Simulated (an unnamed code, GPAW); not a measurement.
**1T-PtTe2 5 layers, AA: work function by functional and basis**

How far do functional and basis move the work function of 1T-PtTe2 5 layers, AA?

Method: unnamed-code plane waves; layer without images along its normal, relaxation of atoms and in-plane cell, with D3(BJ) dispersion; PAW set soft_1, in the first sound run; inputs show where later runs differ, in GPAW 26.7.0 and the unnamed code.

Most raw output is cut from this account.

## (1) Set-up

The cell holds 15 atoms: 10 Te and 5 Pt. Its edges and angles: a = 4.020 Å, b = 4.020 Å, c = 43.442 Å, α = 90.0°, β = 90.0°, γ = 120.0°. Regions: layer 1: 1T-PtTe2, 3 atoms (2 Te and 1 Pt); layer 2: 1T-PtTe2, 3 atoms (2 Te and 1 Pt); layer 3: 1T-PtTe2, 3 atoms (2 Te and 1 Pt); layer 4: 1T-PtTe2, 3 atoms (2 Te and 1 Pt); layer 5: 1T-PtTe2, 3 atoms (2 Te and 1 Pt). Vacuum lies along c.

## (2) Relaxing the atoms

The atoms are relaxed first, since the surface dipole, and with it the work function, follows the positions of the outer layers.

input.yaml

```yaml
crystal:
  lattice:
    - [4.02, 0.0, 0.0]
    - [-2.01, 3.4814221232, 0.0]
    - [0.0, 0.0, 43.4416338808]
  atoms:
    - { symbol: Te, position: [0.6666666667, 0.3333333333, 0.2071745281] }
    - { symbol: Pt, position: [0.0, 0.0, 0.235354025] }
    - { symbol: Te, position: [0.3333333333, 0.6666666667, 0.263533522] }
    - { symbol: Te, position: [0.6666666667, 0.3333333333, 0.3394975156] }
    - { symbol: Pt, position: [0.0, 0.0, 0.3676770125] }
    - { symbol: Te, position: [0.3333333333, 0.6666666667, 0.3958565094] }
    - { symbol: Te, position: [0.6666666667, 0.3333333333, 0.4718205031] }
    - { symbol: Pt, position: [0.0, 0.0, 0.5] }
    - { symbol: Te, position: [0.3333333333, 0.6666666667, 0.5281794969] }
    - { symbol: Te, position: [0.6666666667, 0.3333333333, 0.6041434906] }
    - { symbol: Pt, position: [0.0, 0.0, 0.6323229875] }
    - { symbol: Te, position: [0.3333333333, 0.6666666667, 0.6605024844] }
    - { symbol: Te, position: [0.6666666667, 0.3333333333, 0.736466478] }
    - { symbol: Pt, position: [0.0, 0.0, 0.764645975] }
    - { symbol: Te, position: [0.3333333333, 0.6666666667, 0.7928254719] }
  periodic: [true, true, false]
kpoints:
  mp_grid: { grid: [9, 9, 1] }
hamiltonian:
  xc: pbe
  dispersion: d3bj
  pseudopotentials: { kind: paw, paw: { folder: soft_1 } }
scf:
  occupations: { method: fermi_dirac, width: 0.05 }
relax:
  f_tol: 0.01
  max_steps: 90
  cell: {}
```

Launch:

```console
$ dft run input.yaml --threads 4 --pin off --max-ram 8192MiB --backend cpu --events-out ev --progress --plain --runs-dir out
```

Run time: 12 min. Hardware: 4 threads of Arm Neoverse N1, shared host; peak memory 3.6 GiB.

Relaxation path:

```
step  energy less that of the first step (eV)  largest force component (eV/Å)  volume (Å³)
   1                                   0.0000                          2.0781      1045.22
   2                                  -1.5428                          0.4800      1065.86
   3                                  -1.8575                          0.1707      1030.62
   4                                  -1.9660                          0.1199      1028.89
   5                                  -2.0777                          0.1015      1034.02
   6                                  -2.1731                          0.0798      1038.26
   7                                  -2.2476                          0.0834      1042.81
   8                                  -2.2769                          0.1350      1048.41
   9                                  -2.2942                          0.0449      1054.08
  10                                  -2.2953                          0.0349      1052.61
  11                                  -2.2955                          0.0027      1053.65
 12*                                  -2.2963                          0.0027      1053.65
```

Relaxation steps marked * repeat the geometry before them on a plane-wave basis chosen anew for their cell, so energy and pressure can jump there.

The run keeps the 12 symmetry operations that it works with, so distortions that break them were not tested.

```csv
cell as run,before,after,change
a (Å),4.020,4.036,+0.4 %
b (Å),4.020,4.036,+0.4 %
```

The atoms that moved most (Å, along periodic axes as changes of fractional coordinates times the final cell, across vacuum about the mean position):

| atom | dx | dy | dz | length |
| --- | --- | --- | --- | --- |
| Te3 | 0.000 | 0.000 | 1.393 | 1.393 |
| Te13 | 0.000 | 0.000 | -1.393 | 1.393 |
| Pt14 | 0.000 | 0.000 | -1.269 | 1.269 |
| Pt2 | 0.000 | 0.000 | 1.269 | 1.269 |
| Te1 | 0.000 | 0.000 | 1.101 | 1.101 |
| Te15 | 0.000 | 0.000 | -1.101 | 1.101 |
| Te6 | 0.000 | 0.000 | 0.784 | 0.784 |
| Te10 | 0.000 | 0.000 | -0.784 | 0.784 |

This step gave:

```
free energy         : -132437.3688 eV
smearing term TS    : 0.04267 eV
symmetry operations : 12
```

The relaxation lowered the energy of the cell by 2.30 eV.

## (3) The slab's potential

The work function is the vacuum plateau of the electrostatic potential less the Fermi level; a dipole layer lets the two faces have plateaus of their own.

This step: GPAW, PAW setups; slab in vacuum (GPAW 26.7.0).

The cell differs from the one that the last finished run ended in (c 74.683 → 41.240 Å).

run.py

```python
import json
import numpy as np
from ase import Atoms
from gpaw import GPAW, PW

slab = Atoms(
    ['Te', 'Pt', 'Te', 'Te', 'Pt', 'Te', 'Te', 'Pt', 'Te', 'Te', 'Pt', 'Te', 'Te', 'Pt', 'Te'],
    positions=[
        [2.01809, 1.16515, 9.00000],
        [-0.00000, 0.00000, 10.39222],
        [-0.00000, 2.33029, 11.74048],
        [2.01809, 1.16515, 14.14202],
        [-0.00000, 0.00000, 15.50678],
        [-0.00000, 2.33029, 16.87963],
        [2.01809, 1.16515, 19.25008],
        [-0.00000, -0.00000, 20.62007],
        [-0.00000, 2.33029, 21.99006],
        [2.01809, 1.16515, 24.36051],
        [0.00000, -0.00000, 25.73336],
        [-0.00000, 2.33029, 27.09812],
        [2.01809, 1.16515, 29.49966],
        [-0.00000, -0.00000, 30.84792],
        [-0.00000, 2.33029, 32.24014]],
    cell=[[4.03618, -0.0, 0.0], [-2.01809, 3.49544, 0.0], [0.0, 0.0, 41.2401]],
    pbc=[True, True, False])

slab.calc = GPAW(mode=PW(400), xc='PBE', kpts={'size': (9, 9, 1), 'gamma': True},
                 occupations={'name': 'fermi-dirac', 'width': 0.05}, nbands='160%',
                 convergence={'density': 1e-05}, maxiter=200,
                 poissonsolver={'dipolelayer': 'xy'},
                 symmetry={'tolerance': 1e-3}, txt='slab.txt')
result = {}
energy = slab.get_potential_energy()
fermi = slab.calc.get_fermi_level()
v = slab.calc.get_electrostatic_potential().mean((0, 1)) - fermi
n = slab.calc.get_pseudo_density().mean((0, 1))
L = slab.cell[2, 2]
z = np.arange(len(v)) * L / len(v)
low, high = slab.positions[:, 2].min(), slab.positions[:, 2].max()
below, above = np.interp([low - 6.8, high + 6.8], z, v)
slopes = [np.interp(x, z, np.gradient(v, z)) for x in (low - 6.8, high + 6.8)]
eps = np.array([[slab.calc.get_eigenvalues(k, s) for k in range(len(slab.calc.get_ibz_k_points()))]
                for s in range(slab.calc.get_number_of_spins())]) - fermi
top, bottom = eps[eps < 0].max(), eps[eps > 0].min()
dipole = slab.get_dipole_moment()[2]
print(f'energy {energy:.4f} eV, Fermi level {fermi:.4f} eV, dipole {dipole:.5f} e A')
print(f'potential 6.8 A off the faces, from the Fermi level: lower {below:.4f} eV, upper {above:.4f} eV')
print(f'slope of the potential there: lower {slopes[0]:.5f}, upper {slopes[1]:.5f} eV/A')
print(f'nearest levels on the mesh: {top:.4f} and {bottom:.4f} eV')
print('magnetic moment', round(slab.get_magnetic_moment(), 3))
result.update(energy=energy, fermi=fermi, dipole=dipole, below=below, above=above, slopes=slopes, edges=[top, bottom],
              z=z.tolist(), v=v.tolist(), n=n.tolist(), positions=slab.positions.tolist(),
              forces=slab.get_forces(apply_constraint=False).tolist(), moments=slab.get_magnetic_moments().tolist())
json.dump(result, open('result.json', 'w'))
```

Launch:

```console
$ OMP_NUM_THREADS=1 OPENBLAS_NUM_THREADS=1 python run.py
```

Numbers from this step:

```yaml
dipole_along_the_normal: -0.003706 e·Å
levels_nearest_the_fermi_level_on_the_mesh: -0.002190, 0.02008 eV from the Fermi level
upper_work_function: 4.419 eV
lower_work_function: 4.450 eV
```

The electrostatic potential energy of an electron (without an applied field's), less the Fermi level, planar mean oscillates, so the rows of the table below give means over windows of 1.83 Å about each position, cut where the curve ends. Its maxima inside the range that stand out by 2 % of the span (Å: eV): 9.8: -7.43, 11.0: -8.32, 12.9: 0.640, 14.8: -7.99, 16.1: -7.90, 18.0: 0.506, 20.0: -7.87, 21.4: -8.21, 23.2: 0.500, 25.1: -7.91, 26.4: -8.01, 28.2: 0.623, 30.2: -8.22, 31.5: -7.46. Its first 14 minima: 8.9: -15.2, 10.4: -12.8, 11.7: -15.9, 14.2: -15.9, 15.6: -12.8, 17.0: -15.4, 19.2: -15.9, 20.6: -12.9, 22.0: -15.9, 24.4: -16.0, 25.8: -12.9, 27.1: -15.9, 29.5: -16.0, 30.8: -12.8.

Electrostatic potential energy of an electron (without an applied field's), less the Fermi level, planar mean against z; means over each step:

| z (Å) | electrostatic potential energy of an electron (without an applied field's), less the Fermi level, planar mean (eV) |
| --- | --- |
| 0.92 | 4.45 |
| 2.75 | 4.45 |
| 4.58 | 4.45 |
| 6.41 | 4.34 |
| 8.23 | -3.94 |
| 10.07 | -10.4 |
| 11.89 | -8.94 |
| 13.73 | -7.59 |
| 15.55 | -9.98 |
| 17.38 | -7.12 |
| 19.21 | -9.43 |
| 21.05 | -11.0 |
| 22.88 | -4.85 |
| 24.70 | -11.1 |
| 26.54 | -11.7 |
| 28.37 | -3.67 |
| 30.20 | -11.8 |
| 32.02 | -10.2 |
| 33.85 | 2.95 |
| 35.69 | 4.41 |
| 37.52 | 4.42 |
| 39.34 | 4.42 |

The pseudo valence density, planar mean oscillates, so the rows of the table below give means over windows of 1 Å about each position, cut where the curve ends. Its first 14 maxima inside the range that stand out by 2 % of the span (Å: e/Å³): 8.6: 0.223, 10.3: 1.20, 12.2: 0.244, 13.5: 0.238, 15.5: 1.22, 17.4: 0.245, 18.7: 0.243, 20.6: 1.23, 22.6: 0.243, 23.8: 0.245, 25.8: 1.22, 27.7: 0.238, 29.0: 0.244, 30.9: 1.20. Its minima: 9.0: 0.108, 11.8: 0.112, 12.9: 0.149, 14.2: 0.117, 17.0: 0.113, 18.0: 0.154, 19.1: 0.125, 22.1: 0.125, 23.2: 0.154, 24.3: 0.113, 27.1: 0.117, 28.4: 0.149, 29.4: 0.112, 32.2: 0.108.

Table of pseudo valence density, planar mean by z; means over each step:

```csv
z (Å),"pseudo valence density, planar mean (e/Å³)"
5,6.3e-5
6,8.5e-4
7,0.0121
8,0.125
9,0.204
10,0.779
11,0.596
12,0.191
13,0.178
14,0.196
15,0.685
16,0.699
17,0.196
18,0.184
19,0.189
20,0.590
21,0.787
22,0.209
23,0.187
24,0.187
25,0.496
26,0.859
27,0.230
28,0.189
29,0.192
30,0.401
31,0.914
32,0.260
33,0.161
34,0.0228
35,0.00162
36,1.2e-4
```

Force by atom:

| atom | x (eV/Å) | y (eV/Å) | z (eV/Å) | size |
| --- | --- | --- | --- | --- |
| Te1 | 0.000 | 0.000 | -0.076 | 0.076 |
| Pt2 | 0.000 | 0.000 | -0.107 | 0.107 |
| Te3 | 0.000 | 0.000 | -0.106 | 0.106 |
| Te4 | 0.000 | 0.000 | 0.037 | 0.037 |
| Pt5 | 0.000 | 0.000 | -0.009 | 0.009 |
| Te6 | 0.000 | 0.000 | -0.043 | 0.043 |
| Te7 | 0.000 | 0.000 | 0.039 | 0.039 |
| Pt8 | 0.000 | 0.000 | 0.000 | 0.000 |
| Te9 | 0.000 | 0.000 | -0.039 | 0.039 |
| Te10 | 0.000 | 0.000 | 0.043 | 0.043 |
| Pt11 | 0.000 | 0.000 | 0.009 | 0.009 |
| Te12 | 0.000 | 0.000 | -0.037 | 0.037 |
| Te13 | 0.000 | 0.000 | 0.106 | 0.106 |
| Pt14 | 0.000 | 0.000 | 0.107 | 0.107 |
| Te15 | 0.000 | 0.000 | 0.076 | 0.076 |

The potential is flat to 2.0e-4 eV/Å where it is read, so the vacuum is wide enough. The geometry is the other program's minimum (found with a dispersion term); here the largest force on a free atom is 0.11 eV/Å.

## (4) Self-consistent run: xc = "revPBE"

The same geometry under revPBE, to see how far the functional moves the levels against the vacuum.

Edit run.py of step 3 so:

```diff
@@ -26,3 +26,3 @@
 
-slab.calc = GPAW(mode=PW(400), xc='PBE', kpts={'size': (9, 9, 1), 'gamma': True},
+slab.calc = GPAW(mode=PW(400), xc='revPBE', kpts={'size': (9, 9, 1), 'gamma': True},
                  occupations={'name': 'fermi-dirac', 'width': 0.05}, nbands='160%',
```

Numbers from this step:

```yaml
dipole_along_the_normal: -0.003688 e·Å
levels_nearest_the_fermi_level_on_the_mesh: -0.002683, 0.01902 eV from the Fermi level
upper_work_function: 4.311 eV
lower_work_function: 4.341 eV
```

The electrostatic potential energy of an electron (without an applied field's), less the Fermi level, planar mean oscillates, so the rows of the table below give means over windows of 1.83 Å about each position, cut where the curve ends. Its maxima inside the range that stand out by 2 % of the span (Å: eV): 9.8: -7.51, 11.0: -8.39, 12.9: 0.560, 14.8: -8.07, 16.1: -7.97, 18.0: 0.427, 20.0: -7.94, 21.4: -8.29, 23.2: 0.421, 25.1: -7.98, 26.4: -8.08, 28.2: 0.542, 30.2: -8.29, 31.5: -7.53. Its first 14 minima: 8.9: -15.3, 10.4: -12.9, 11.7: -16.0, 14.2: -16.0, 15.6: -12.8, 17.0: -15.5, 19.2: -15.9, 20.6: -13.0, 22.0: -16.0, 24.4: -16.0, 25.8: -12.9, 27.1: -16.0, 29.5: -16.0, 30.8: -12.9.

The electrostatic potential energy of an electron (without an applied field's), less the Fermi level, planar mean by z; means over each step:

z (Å), electrostatic potential energy of an electron (without an applied field's), less the Fermi level, planar mean (eV) and a bar from the least value:
```
     0.92        4.3 ##############################
     2.75        4.3 ##############################
     4.58        4.3 ##############################
     6.41        4.2 ##############################
     8.23       -4.0 ###############
    10.07      -10.5 ###
    11.89       -9.0 #####
    13.73       -7.7 ########
    15.55      -10.0 ###
    17.38       -7.2 #########
    19.21       -9.5 ####
    21.05      -11.1 #
    22.88       -4.9 #############
    24.70      -11.2 #
    26.54      -11.8 
    28.37       -3.8 ###############
    30.20      -11.9 
    32.02      -10.3 ###
    33.85        2.8 ###########################
    35.69        4.3 ##############################
    37.52        4.3 ##############################
    39.34        4.3 ##############################
```

The pseudo valence density, planar mean oscillates, so the rows of the table below give means over windows of 1 Å about each position, cut where the curve ends. Its first 14 maxima inside the range that stand out by 2 % of the span (Å: e/Å³): 8.6: 0.222, 10.3: 1.20, 12.2: 0.243, 13.5: 0.237, 15.5: 1.23, 17.4: 0.245, 18.7: 0.243, 20.6: 1.23, 22.6: 0.243, 23.8: 0.245, 25.8: 1.23, 27.7: 0.237, 29.0: 0.243, 30.9: 1.20. Its minima: 9.0: 0.108, 11.8: 0.112, 12.9: 0.149, 14.2: 0.117, 17.0: 0.113, 18.0: 0.154, 19.1: 0.125, 22.1: 0.125, 23.2: 0.154, 24.3: 0.113, 27.1: 0.117, 28.4: 0.149, 29.4: 0.112, 32.2: 0.108.

The pseudo valence density, planar mean by z; means over each step:

z (Å), pseudo valence density, planar mean (e/Å³) and a bar:
```
        5       0.00 
        6       0.00 
        7       0.01 
        8       0.13 ####
        9       0.20 #######
       10       0.78 ##########################
       11       0.60 ####################
       12       0.19 ######
       13       0.18 ######
       14       0.20 ######
       15       0.68 ######################
       16       0.70 #######################
       17       0.20 ######
       18       0.18 ######
       19       0.19 ######
       20       0.59 ###################
       21       0.79 ##########################
       22       0.21 #######
       23       0.19 ######
       24       0.19 ######
       25       0.50 ################
       26       0.86 ############################
       27       0.23 ########
       28       0.19 ######
       29       0.19 ######
       30       0.40 #############
       31       0.91 ##############################
       32       0.26 #########
       33       0.16 #####
       34       0.02 #
       35       0.00 
       36       0.00
```

Force by atom:

```csv
atom,x (eV/Å),y (eV/Å),z (eV/Å),size
Te1,0.000,0.000,-0.217,0.217
Pt2,0.000,0.000,-0.122,0.122
Te3,0.000,0.000,-0.045,0.045
Te4,0.000,0.000,-0.020,0.020
Pt5,0.000,0.000,-0.010,0.010
Te6,0.000,0.000,0.015,0.015
Te7,0.000,0.000,-0.019,0.019
Pt8,0.000,0.000,0.000,0.000
Te9,0.000,0.000,0.019,0.019
Te10,0.000,0.000,-0.015,0.015
Pt11,0.000,0.000,0.010,0.010
Te12,0.000,0.000,0.020,0.020
Te13,0.000,0.000,0.045,0.045
Pt14,0.000,0.000,0.122,0.122
Te15,0.000,0.000,0.217,0.217
```

The upper face's work function is 4.311 eV, against 4.419 eV in the first plane-wave PBE run at this geometry.

## (5) Self-consistent run: xc = "RPBE"

The same geometry under RPBE, to see how far the functional moves the levels against the vacuum.

Edit run.py of step 4 so:

```diff
@@ -26,3 +26,3 @@
 
-slab.calc = GPAW(mode=PW(400), xc='revPBE', kpts={'size': (9, 9, 1), 'gamma': True},
+slab.calc = GPAW(mode=PW(400), xc='RPBE', kpts={'size': (9, 9, 1), 'gamma': True},
                  occupations={'name': 'fermi-dirac', 'width': 0.05}, nbands='160%',
```

This step gave:

* dipole along the normal: -0.003681 e·Å
* levels nearest the Fermi level on the mesh: -0.002634, 0.01878 eV from the Fermi level

The upper face's work function is 4.311 eV, against 4.419 eV in the first plane-wave PBE run at this geometry.

## (6) Self-consistent run: xc = "LDA"

The same geometry under LDA, to see how far the functional moves the levels against the vacuum.

Edit run.py of step 5 so:

```diff
@@ -26,3 +26,3 @@
 
-slab.calc = GPAW(mode=PW(400), xc='RPBE', kpts={'size': (9, 9, 1), 'gamma': True},
+slab.calc = GPAW(mode=PW(400), xc='LDA', kpts={'size': (9, 9, 1), 'gamma': True},
                  occupations={'name': 'fermi-dirac', 'width': 0.05}, nbands='160%',
```

This step gave:

| Property | Result |
| --- | --- |
| dipole along the normal | -0.003788 e·Å |
| levels nearest the Fermi level on the mesh | -0.002000, 0.02322 eV from the Fermi level |
| upper work function | 4.693 eV |
| lower work function | 4.724 eV |

The electrostatic potential energy of an electron (without an applied field's), less the Fermi level, planar mean oscillates, so the rows of the table below give means over windows of 1.83 Å about each position, cut where the curve ends. Its maxima inside the range that stand out by 2 % of the span (Å: eV): 9.8: -7.06, 11.0: -7.94, 12.9: 0.975, 14.8: -7.62, 16.1: -7.53, 18.0: 0.838, 20.0: -7.49, 21.4: -7.83, 23.2: 0.832, 25.1: -7.54, 26.4: -7.63, 28.2: 0.957, 30.2: -7.83, 31.5: -7.09. Its first 14 minima: 8.9: -14.8, 10.4: -12.5, 11.7: -15.6, 14.2: -15.6, 15.6: -12.5, 17.0: -15.0, 19.2: -15.5, 20.6: -12.6, 22.0: -15.5, 24.4: -15.6, 25.8: -12.5, 27.1: -15.6, 29.5: -15.6, 30.8: -12.5.

Table of electrostatic potential energy of an electron (without an applied field's), less the Fermi level, planar mean by z; means over each step:

z (Å), electrostatic potential energy of an electron (without an applied field's), less the Fermi level, planar mean (eV) and a bar from the least value:
```
     0.92        4.7 ##############################
     2.75        4.7 ##############################
     4.58        4.7 ##############################
     6.41        4.6 ##############################
     8.23       -3.6 ###############
    10.07      -10.0 ###
    11.89       -8.6 #####
    13.73       -7.2 ########
    15.55       -9.6 ###
    17.38       -6.8 #########
    19.21       -9.1 ####
    21.05      -10.7 #
    22.88       -4.5 #############
    24.70      -10.7 #
    26.54      -11.4 
    28.37       -3.3 ###############
    30.20      -11.4 
    32.02       -9.9 ###
    33.85        3.2 ###########################
    35.69        4.7 ##############################
    37.52        4.7 ##############################
    39.34        4.7 ##############################
```

The upper face's work function is 4.693 eV, against 4.419 eV in the first plane-wave PBE run at this geometry.

(Part 1 of 2 ends here.)

[Logs are printed without paths, hosts, clocks, repeated set-up lines and the standing remarks that a program may print on its own settings, such as how far it seeks lower states.]

[Hosts, paths, dates, database ids (printed as entryN), source tags and the programs' standing remarks are cut or masked in the printed files.]
